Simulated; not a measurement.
**Y chain started as a zigzag: one chain at several levels of theory**

Aim: how far do the period, the moment and the conductance of the Y chain started as a zigzag depend on the functional, the datasets and spin-orbit coupling, and at what cost?

Program: an electronic-structure code. Level of theory: DFT PBE, plane waves, PAW; relaxation of a chain's period, in the first sound run; inputs show where later runs differ. Results are calculated unless marked as measured.

Report form: the programs' logs are mostly left out.

## (1) The structure

The cell holds 2 atoms: 2 Y. Cell: a = 13.500 Å, b = 12.000 Å, c = 6.375 Å, α = 90.0°, β = 90.0°, γ = 90.0°. Vacuum lies along a and b. The structure's axis is c.

## (2) Relaxation of atoms and period, level PBE, cutoff 420 eV

Band widths follow the bond lengths, so the chain is relaxed first. The atoms and the third cell vector are free; the box across stays fixed as vacuum. Moments are seeded so that a magnetic state can form if it lies lower. A Fermi-Dirac smearing is set since the result may be a metal. The pressure printed is a third of the stress's trace over the whole box, vacuum included; only the stress along the axis is relaxed.

File input.yaml:

```yaml
crystal:
  lattice:
    - [13.5, 0.0, 0.0]
    - [0.0, 12.0, 0.0]
    - [0.0, 0.0, 6.3748816204]
  atoms:
    - { symbol: "Y", position: [0.437229913, 0.5, 0.0], spin: 1.0 }
    - { symbol: "Y", position: [0.562770087, 0.5, 0.5], spin: 1.0 }
magnetization:
  spin_polarized: true
kpoints:
  mp_grid: { grid: [1, 1, 13] }
scf:
  occupations: { method: fermi_dirac, width: 0.05 }
hamiltonian:
  xc: pbe
relax:
  cell: { fix: [a, b, alpha, beta, gamma] }
  max_steps: 60
```

Started as:

```console
dft run input.yaml --threads 8 --pin off --max-ram 16384MiB --backend cpu --events-out ev --progress --plain --runs-dir out
```

The job ended after 62 s (8 threads of Arm Neoverse V1, shared host; peak memory 1.4 GiB).

Relaxation path:

| step | energy less that of the first step (eV) | largest force component (eV/Å) | pressure (GPa) | volume (Å³) |
| --- | --- | --- | --- | --- |
| 1 | 0.0000 | 0.5635 | -0.26 | 1032.73 |
| 2 | -0.1588 | 0.4287 | -0.22 | 1017.31 |
| 3 | -0.3363 | 0.0151 | -0.10 | 985.61 |
| 4 | -0.3685 | 0.1819 | -0.02 | 957.06 |
| 5 | -0.4044 | 0.1147 | 0.01 | 921.97 |
| 6 | -0.4122 | 0.0408 | 0.00 | 911.59 |
| 7 | -0.4163 | 0.0276 | 0.00 | 896.51 |
| 8 | -0.4415 | 0.2880 | 0.00 | 867.14 |
| 9 | -0.6155 | 0.1357 | -0.20 | 830.15 |
| 10 | -0.9346 | 0.0691 | -0.35 | 778.51 |
| 11 | -1.2601 | 0.0474 | -0.39 | 728.19 |
| 12 | -1.6183 | 0.2220 | -0.44 | 677.86 |
| 13 | -1.9102 | 0.6708 | -0.10 | 627.47 |
| 14 | -2.0716 | 0.6778 | -0.37 | 584.97 |
| 15 | -2.1728 | 0.0928 | 0.14 | 535.76 |
| 16 | -2.1866 | 0.0211 | 0.05 | 545.18 |
| 17 | -2.1895 | 0.0027 | 0.01 | 552.08 |
| 18* | -2.1893 | 0.0027 | 0.01 | 552.08 |

Relaxation steps marked * repeat the geometry before them on a plane-wave basis chosen anew for their cell, so energy and pressure can jump there.

Forces are held to the 8 operations that the run works with; a distortion that breaks them can't arise in this run.

| cell as run | before | after | change |
| --- | --- | --- | --- |
| c (Å) | 6.375 | 3.408 | -46.5 % |

The atoms that moved most (Å, along periodic axes as changes of fractional coordinates times the final cell, across vacuum about the mean position):

| atom | dx | dy | dz | length |
| --- | --- | --- | --- | --- |
| Y1 | -0.523 | 0.000 | 0.000 | 0.523 |
| Y2 | 0.523 | 0.000 | 0.000 | 0.523 |

Final coordinates:

```cif
data_structure
_symmetry_space_group_name_H-M 'P 1'
_symmetry_Int_Tables_number 1
_cell_length_a 13.5000
_cell_length_b 12.0000
_cell_length_c 3.4079
_cell_angle_alpha 90.000
_cell_angle_beta 90.000
_cell_angle_gamma 90.000
_cell_volume 552.08
loop_
_atom_site_label
_atom_site_type_symbol
_atom_site_fract_x
_atom_site_fract_y
_atom_site_fract_z
_atom_site_occupancy
Y1 Y 0.39852 0.50000 0.00000 1
Y2 Y 0.60148 0.50000 0.50000 1
```

This step gave:

* energy at zero smearing: -7693.3004 eV
* total moment: 1.981 μB
* absolute moment: 2.040 μB
* cell length along the wire: 3.408 Å

Site moment by atom:

| atom | site moment (μB) |
| --- | --- |
| Y1 | 0.426 |
| Y2 | 0.426 |

The cell's length comes to 3.408 Å with an absolute moment of 2.04 μB a cell. That is -47 % against the start, more than a small adjustment.

## (3) The perfect wire, level PBE, k-mesh 1×1×24

This step: DFT PBE, plane waves, PAW; channels and complex bands of a perfect chain.

At the relaxed period the Bloch states of the perfect chain are found at each energy: those that move forward count the open channels, and those that decay describe how a disturbance dies away inside the wire itself. An energy step of 0.035 eV is under the 0.039 eV that the program asks for its thermal average at 300 K.

File input.yaml:

```yaml
crystal:
  lattice:
    - [13.5, 0.0, 0.0]
    - [0.0, 12.0, 0.0]
    - [0.0, 0.0, 3.407908995]
  atoms:
    - { symbol: "Y", position: [0.398519719, 0.5, 0.0], spin: 0.43 }
    - { symbol: "Y", position: [0.601480281, 0.5, 0.5], spin: 0.43 }
magnetization:
  spin_polarized: true
kpoints:
  mp_grid: { grid: [1, 1, 24] }
  band_path: { path: ["Γ", Z], npoints: 60 }
scf:
  occupations: { method: fermi_dirac, width: 0.05 }
hamiltonian:
  xc: pbe
output:
  transmission:
    e_range: [-2, 2]
    de: 0.035
    kmesh: [1, 1]
    reduced_basis: true
    leads: [[0, 0]]
  dos: { projected: true, e_range: [-6, 4] }
  write_potential: true
  write_density: true
  volumetric_format: npy
  elf: true
```

The job ended after 3.3 min (8 threads; peak memory 2.2 GiB; 20 min of CPU time).

Numbers from this step:

| Property | Result |
| --- | --- |
| energy at zero smearing | -7693.3053 eV |
| total moment | 1.986 μB |
| absolute moment | 2.043 μB |
| channels at the energy nearest the Fermi level, spin up | 3 |
| channels at the energy nearest the Fermi level, spin down | 0 |
| conductance of the lead as this run defines it | 1.444 G₀ |
| slowest decay in the lead at the energy nearest the Fermi level | 0.1102 Å⁻¹ |
| band gap | 0 eV |

Table of open channels of the lead by energy, zero at the Fermi level:

| energy (eV) | spin up | spin down |
| --- | --- | --- |
| -2.000 | 1 | 1 |
| -1.895 | 2 | 1 |
| -1.790 | 2 | 1 |
| -1.685 | 2 | 1 |
| -1.615 | 2 | 1 |
| -1.510 | 2 | 1 |
| -1.405 | 2 | 2 |
| -1.300 | 2 | 2 |
| -1.195 | 2 | 2 |
| -1.090 | 2 | 2 |
| -0.985 | 2 | 2 |
| -0.915 | 2 | 2 |
| -0.810 | 2 | 2 |
| -0.705 | 5 | 2 |
| -0.600 | 3 | 2 |
| -0.495 | 3 | 2 |
| -0.390 | 1 | 2 |
| -0.285 | 3 | 2 |
| -0.215 | 3 | 0 |
| -0.110 | 3 | 0 |
| -0.005 | 3 | 0 |
| 0.100 | 3 | 0 |
| 0.205 | 3 | 0 |
| 0.310 | 5 | 4 |
| 0.415 | 5 | 2 |
| 0.485 | 5 | 5 |
| 0.590 | 3 | 5 |
| 0.695 | 4 | 5 |
| 0.800 | 7 | 5 |
| 0.905 | 4 | 3 |
| 1.010 | 4 | 3 |
| 1.115 | 2 | 7 |
| 1.185 | 2 | 7 |
| 1.290 | 6 | 4 |
| 1.395 | 5 | 4 |
| 1.500 | 4 | 2 |
| 1.605 | 4 | 4 |
| 1.710 | 2 | 5 |
| 1.815 | 2 | 5 |
| 1.885 | 2 | 4 |

Spin up; the slowest values at each energy, most degenerate partners merged, listed up to 1.5 1/Å. Table of Im kz of the slowest decaying states by energy, zero at the Fermi level:

| energy (eV) | decay 1 (Å⁻¹) | decay 2 (Å⁻¹) | decay 3 (Å⁻¹) | decay 4 (Å⁻¹) |
| --- | --- | --- | --- | --- |
| -2.0000 | 0.0947 | 0.587 | 0.606 | 0.676 |
| -1.7550 | 0.536 | 0.558 | 0.634 | 0.697 |
| -1.5100 | 0.478 | 0.503 | 0.590 | 0.627 |
| -1.2650 | 0.406 | 0.435 | 0.541 | 0.542 |
| -0.9850 | 0.291 | 0.325 | 0.396 | 0.481 |
| -0.7400 | 0.0740 | 0.239 | 0.420 | 0.574 |
| -0.4950 | 0.233 | 0.305 | 0.346 | 0.502 |
| -0.2500 | 0.211 | 0.247 | 0.369 | 0.405 |
| -0.0050 | 0.157 | 0.168 | 0.389 | 0.444 |
| 0.2400 | 0.0717 | 0.266 | 0.362 | 0.391 |
| 0.4850 | 0.257 | 0.280 | 0.299 | 0.382 |
| 0.7650 | 0.264 | 0.377 | 0.438 | 0.621 |
| 1.0100 | 0.0744 | 0.220 | 0.297 | 0.385 |
| 1.2550 | 0.0137 | 0.0648 | 0.0797 | 0.315 |
| 1.5000 | 0.0241 | 0.148 | 0.291 | 0.308 |
| 1.7450 | 0.100 | 0.144 | 0.264 | 0.283 |

Spin down; the slowest values at each energy, most degenerate partners merged, listed up to 1.5 1/Å. The Im kz of the slowest decaying states by energy, zero at the Fermi level:

| energy (eV) | decay 1 (Å⁻¹) | decay 2 (Å⁻¹) | decay 3 (Å⁻¹) | decay 4 (Å⁻¹) |
| --- | --- | --- | --- | --- |
| -2.000 | 0.265 | 0.634 | 0.745 | 0.763 |
| -1.790 | 0.208 | 0.597 | 0.716 | 0.730 |
| -1.615 | 0.142 | 0.564 | 0.690 | 0.701 |
| -1.405 | 0.519 | 0.657 | 0.666 | 0.776 |
| -1.195 | 0.469 | 0.621 | 0.628 | 0.736 |
| -0.985 | 0.409 | 0.582 | 0.589 | 0.694 |
| -0.810 | 0.347 | 0.545 | 0.554 | 0.656 |
| -0.600 | 0.241 | 0.496 | 0.508 | 0.606 |
| -0.390 | 0.0546 | 0.438 | 0.458 | 0.550 |
| -0.215 | 0.0714 | 0.130 | 0.378 | 0.410 |
| -0.005 | 0.110 | 0.136 | 0.280 | 0.342 |
| 0.205 | 0.0360 | 0.0596 | 0.113 | 0.251 |
| 0.415 | 0.0362 | 0.0694 | 0.127 | 0.231 |
| 0.590 | 0.260 | 0.269 | 0.348 | 0.486 |
| 0.800 | 0.254 | 0.278 | 0.310 | 0.378 |
| 1.010 | 0.0420 | 0.0900 | 0.152 | 0.266 |
| 1.185 | 0.235 | 0.242 | 0.361 | 0.594 |
| 1.395 | 0.0843 | 0.186 | 0.278 | 0.381 |
| 1.605 | 0.0451 | 0.0606 | 0.308 | 0.389 |
| 1.815 | 0.0708 | 0.285 | 0.315 | 0.386 |

Electronic bands along the path, in eV, zero at the Fermi level:

| point | up 11 | up 12 | up 13 | up 14 | down 9 | down 10 | down 11 | down 12 |
| --- | --- | --- | --- | --- | --- | --- | --- | --- |
| Γ | -0.77 | -0.02 | -0.01 | 0.64 | -2.58 | -1.47 | 0.27 | 0.31 |
| halfway | -0.55 | -0.30 | 0.22 | 0.48 | -1.40 | -0.33 | 0.29 | 0.37 |
| Z | -0.67 | -0.67 | 0.85 | 0.85 | -0.44 | -0.44 | 0.23 | 0.23 |

Spin density in the ca plane at fractional y = 0.500, with atoms of Y within 0.2 Å of it.

Ten even steps from '_' (-1.06 × 1e-2 e/Å³) to '@' (4.60 × 1e-2 e/Å³), each cell a mean:
```
............................
............................
............................
............................
........::::::::::::::......
........::::::::::::::......
........::::::--::::........
________..::==++==::..______
......::==++++++++++==::....
++++++##%%%%******%%%%**++++
****++==::..++%%==..::==++**
**++==------++**++------==++
##++--::--==++**++==--::--++
##--..==++**********++--..==
**%%@@%%++==------==**@@@@##
++++--..____________..::--++
==--::..______________..::--
::::::::..............::::::
::::::::..............::::::
::::....................::::
............................
............................
............................
............................
```
Columns run along c (3.4 Å), rows up along a (13.5 Å). Atoms in or near the plane, at fractional coordinates: Y at (0.00, 0.40), Y at (0.50, 0.60).

ELF in the ca plane at fractional y = 0.500, with atoms of Y within 0.2 Å of it. It is the smooth field of the valence electrons, not physical close to the nuclei.

Ten even steps from '_' (0.00) to '@' (0.82), each cell a mean:
```
____________________________
____________________________
____________________________
::::::................::::::
++++====--------------====++
%%####**====------==++**####
@@%%**==--::......::--++##%%
##++--::--==++++++==--::==**
==::::==%%@@@@@@@@@@##--::--
--::::**@@@@##**%%@@@@++::::
**++----**%%@@@@@@%%++----++
======--::--------::::--====
++++==----==****++==----==++
@@@@@@##--::==++--::==%%@@@@
**%%@@@@++::::--::::**@@@@%%
@@@@%%**--::==++--::--**%%@@
--::::::--++##%%##==--::::--
::::--==**##%%%%%%##++--::::
----==++++****##****++====--
::::::--------==--------::::
............................
____________________________
____________________________
____________________________
```
Columns run along c (3.4 Å), rows up along a (13.5 Å). Atoms in or near the plane, at fractional coordinates: Y at (0.00, 0.40), Y at (0.50, 0.60).

Valence density in the ca plane at fractional y = 0.500, with atoms of Y within 0.2 Å of it. It is the smooth field of the valence electrons, not physical close to the nuclei.

Values in e/Å³, 24 rows by 14 columns, each cell a mean:
```
0.0 0.0 0.0 0.0 0.0 0.0 0.0 0.0 0.0 0.0 0.0 0.0 0.0 0.0
0.0 0.0 0.0 0.0 0.0 0.0 0.0 0.0 0.0 0.0 0.0 0.0 0.0 0.0
0.0 0.0 0.0 0.0 0.0 0.0 0.0 0.0 0.0 0.0 0.0 0.0 0.0 0.0
0.0 0.0 0.0 0.0 0.0 0.0 0.0 0.0 0.0 0.0 0.0 0.0 0.0 0.0
0.0 0.0 0.0 0.0 0.0 0.0 0.0 0.0 0.0 0.0 0.0 0.0 0.0 0.0
0.0 0.0 0.0 0.0 0.0 0.0 0.0 0.0 0.0 0.0 0.0 0.0 0.0 0.0
0.0 0.0 0.0 0.0 0.0 0.1 0.1 0.1 0.1 0.1 0.0 0.0 0.0 0.0
0.1 0.1 0.1 0.1 0.2 0.4 0.5 0.6 0.5 0.3 0.2 0.1 0.1 0.1
0.1 0.1 0.2 0.5 1.1 2.1 2.7 2.9 2.7 1.9 0.9 0.4 0.2 0.1
0.1 0.2 0.3 0.7 1.9 3.1 3.6 3.4 3.6 2.9 1.5 0.5 0.2 0.2
0.2 0.2 0.2 0.4 0.9 1.5 2.1 2.3 2.0 1.4 0.7 0.3 0.2 0.2
0.2 0.2 0.2 0.2 0.2 0.3 0.3 0.4 0.3 0.3 0.2 0.2 0.2 0.2
0.7 0.6 0.5 0.3 0.2 0.2 0.2 0.2 0.2 0.2 0.2 0.3 0.5 0.7
3.1 2.9 2.1 1.1 0.4 0.2 0.2 0.2 0.2 0.2 0.5 1.3 2.3 3.0
3.4 3.5 2.9 1.5 0.5 0.2 0.1 0.1 0.2 0.3 0.7 1.8 3.1 3.5
2.0 1.8 1.2 0.6 0.2 0.1 0.1 0.1 0.1 0.2 0.3 0.7 1.3 1.8
0.2 0.2 0.2 0.1 0.1 0.1 0.1 0.1 0.1 0.1 0.1 0.1 0.2 0.2
0.0 0.0 0.0 0.0 0.0 0.0 0.0 0.0 0.0 0.0 0.0 0.0 0.0 0.0
0.0 0.0 0.0 0.0 0.0 0.0 0.0 0.0 0.0 0.0 0.0 0.0 0.0 0.0
0.0 0.0 0.0 0.0 0.0 0.0 0.0 0.0 0.0 0.0 0.0 0.0 0.0 0.0
0.0 0.0 0.0 0.0 0.0 0.0 0.0 0.0 0.0 0.0 0.0 0.0 0.0 0.0
0.0 0.0 0.0 0.0 0.0 0.0 0.0 0.0 0.0 0.0 0.0 0.0 0.0 0.0
0.0 0.0 0.0 0.0 0.0 0.0 0.0 0.0 0.0 0.0 0.0 0.0 0.0 0.0
0.0 0.0 0.0 0.0 0.0 0.0 0.0 0.0 0.0 0.0 0.0 0.0 0.0 0.0
```
Columns run along c (3.4 Å), rows up along a (13.5 Å). Atoms in or near the plane, at fractional coordinates: Y at (0.00, 0.40), Y at (0.50, 0.60).

By hand: the program gives 6.9062 × 10^13 S/m² over the cell's cross-section of 162.00 Å² = 1.620 × 10^-18 m², so one cell conducts 1.119 × 10^-4 S. Divided by G0 = 2e²/h = 7.748 × 10^-5 S this is 1.44 G0, a resistance of 8.94 kΩ.

At the computed energy nearest the Fermi level there are 3 spin-up and 0 spin-down channels, and the thermal average gives 1.44 G₀. The count is the same at every computed energy within 0.15 eV, so the program's average must see a gap or band edge narrower than the energy step.

## (4) Relaxing the period

This step: DFT PBEsol, plane waves, PAW; relaxation of a chain's period.

The relaxation is repeated under another functional. PBEsol weakens PBE's gradient terms and usually lands between LDA and PBE.

File input.yaml:

```yaml
crystal:
  lattice:
    - [13.5, 0.0, 0.0]
    - [0.0, 12.0, 0.0]
    - [0.0, 0.0, 6.3748816204]
  atoms:
    - { symbol: "Y", position: [0.437229913, 0.5, 0.0], spin: 1.0 }
    - { symbol: "Y", position: [0.562770087, 0.5, 0.5], spin: 1.0 }
magnetization:
  spin_polarized: true
kpoints:
  mp_grid: { grid: [1, 1, 13] }
scf:
  occupations: { method: fermi_dirac, width: 0.05 }
hamiltonian:
  xc: pbesol
relax:
  cell: { fix: [a, b, alpha, beta, gamma] }
  max_steps: 60
```

The job ended after 60 s (8 threads; peak memory 1.4 GiB).

Relaxation path:

| step | energy less that of the first step (eV) | largest force component (eV/Å) | pressure (GPa) | volume (Å³) |
| --- | --- | --- | --- | --- |
| 1 | 0.0000 | 0.6464 | -0.30 | 1032.73 |
| 2 | -0.2060 | 0.4879 | -0.25 | 1015.78 |
| 3 | -0.4155 | 0.0607 | -0.13 | 986.57 |
| 4 | -0.4661 | 0.2130 | -0.01 | 948.73 |
| 5 | -0.5151 | 0.1201 | -0.03 | 926.59 |
| 6 | -0.5397 | 0.0561 | -0.03 | 876.24 |
| 7 | -0.5431 | 0.0215 | -0.01 | 864.09 |
| 8 | -0.5825 | 0.6806 | 0.08 | 820.92 |
| 9 | -0.8418 | 0.3398 | -0.23 | 801.60 |
| 10 | -1.1352 | 0.2897 | -0.45 | 756.21 |
| 11 | -1.5087 | 0.2622 | -0.49 | 704.93 |
| 12 | -1.8882 | 0.3752 | -0.50 | 654.52 |
| 13 | -2.2327 | 0.0398 | -0.26 | 604.20 |
| 14 | -2.4007 | 0.1440 | -0.12 | 553.91 |
| 15 | -2.4032 | 0.2315 | 0.14 | 532.92 |
| 16 | -2.4127 | 0.0344 | -0.01 | 541.14 |
| 17 | -2.4128 | 0.0053 | 0.01 | 540.76 |
| 18* | -2.4126 | 0.0053 | 0.01 | 540.76 |

Relaxation steps marked * repeat the geometry before them on a plane-wave basis chosen anew for their cell, so energy and pressure can jump there.

The run keeps the 8 symmetry operations that it works with, so distortions that break them were not tested.

| cell as run | before | after | change |
| --- | --- | --- | --- |
| c (Å) | 6.375 | 3.338 | -47.6 % |

The atoms that moved most (Å, along periodic axes as changes of fractional coordinates times the final cell, across vacuum about the mean position):

| atom | dx | dy | dz | length |
| --- | --- | --- | --- | --- |
| Y1 | -0.509 | 0.000 | 0.000 | 0.509 |
| Y2 | 0.509 | 0.000 | 0.000 | 0.509 |

The relaxed structure:

```cif
data_structure
_symmetry_space_group_name_H-M 'P 1'
_symmetry_Int_Tables_number 1
_cell_length_a 13.5000
_cell_length_b 12.0000
_cell_length_c 3.3380
_cell_angle_alpha 90.000
_cell_angle_beta 90.000
_cell_angle_gamma 90.000
_cell_volume 540.76
loop_
_atom_site_label
_atom_site_type_symbol
_atom_site_fract_x
_atom_site_fract_y
_atom_site_fract_z
_atom_site_occupancy
Y1 Y 0.39950 0.50000 0.00000 1
Y2 Y 0.60050 0.50000 0.50000 1
```

The cell's length comes to 3.338 Å, -2.0 % against the first run, with an absolute moment of 2.02 μB a cell. That is -48 % against the start, more than a small adjustment.

The cell shrank by 47.6 % in its periodic edges. From the first step to the last the energy fell by 2.413 eV, across changes of basis, and the largest move was 0.51 Å (Y1 and 1 other atom alike).

## (5) The perfect wire, level PBEsol, k-mesh 1×1×24

This step: DFT PBEsol, plane waves, PAW; channels and complex bands of a perfect chain.

The channels are counted again under PBEsol, at the period that it gave.

File input.yaml:

```yaml
crystal:
  lattice:
    - [13.5, 0.0, 0.0]
    - [0.0, 12.0, 0.0]
    - [0.0, 0.0, 3.3380491456]
  atoms:
    - { symbol: "Y", position: [0.399502149, 0.5, 0.0], spin: 0.42 }
    - { symbol: "Y", position: [0.600497851, 0.5, 0.5], spin: 0.42 }
magnetization:
  spin_polarized: true
kpoints:
  mp_grid: { grid: [1, 1, 24] }
  band_path: { path: ["Γ", Z], npoints: 60 }
scf:
  occupations: { method: fermi_dirac, width: 0.05 }
hamiltonian:
  xc: pbesol
output:
  transmission:
    e_range: [-2, 2]
    de: 0.035
    kmesh: [1, 1]
    reduced_basis: true
    leads: [[0, 0]]
  dos: { projected: true, e_range: [-6, 4] }
```

Run time: 3.1 min. Hardware: 8 threads; peak memory 2.2 GiB.

At the computed energy nearest the Fermi level there are 3 spin-up and 0 spin-down channels, and the thermal average gives 1.58 G₀.

(Continued in part 2 of 2.)

[Logs are printed without paths, hosts, clocks, repeated set-up lines and the standing remarks that a program may print on its own settings, such as how far it seeks lower states.]

[Hosts, paths, dates, database ids (printed as entryN), source tags and the programs' standing remarks are cut or masked in the printed files.]
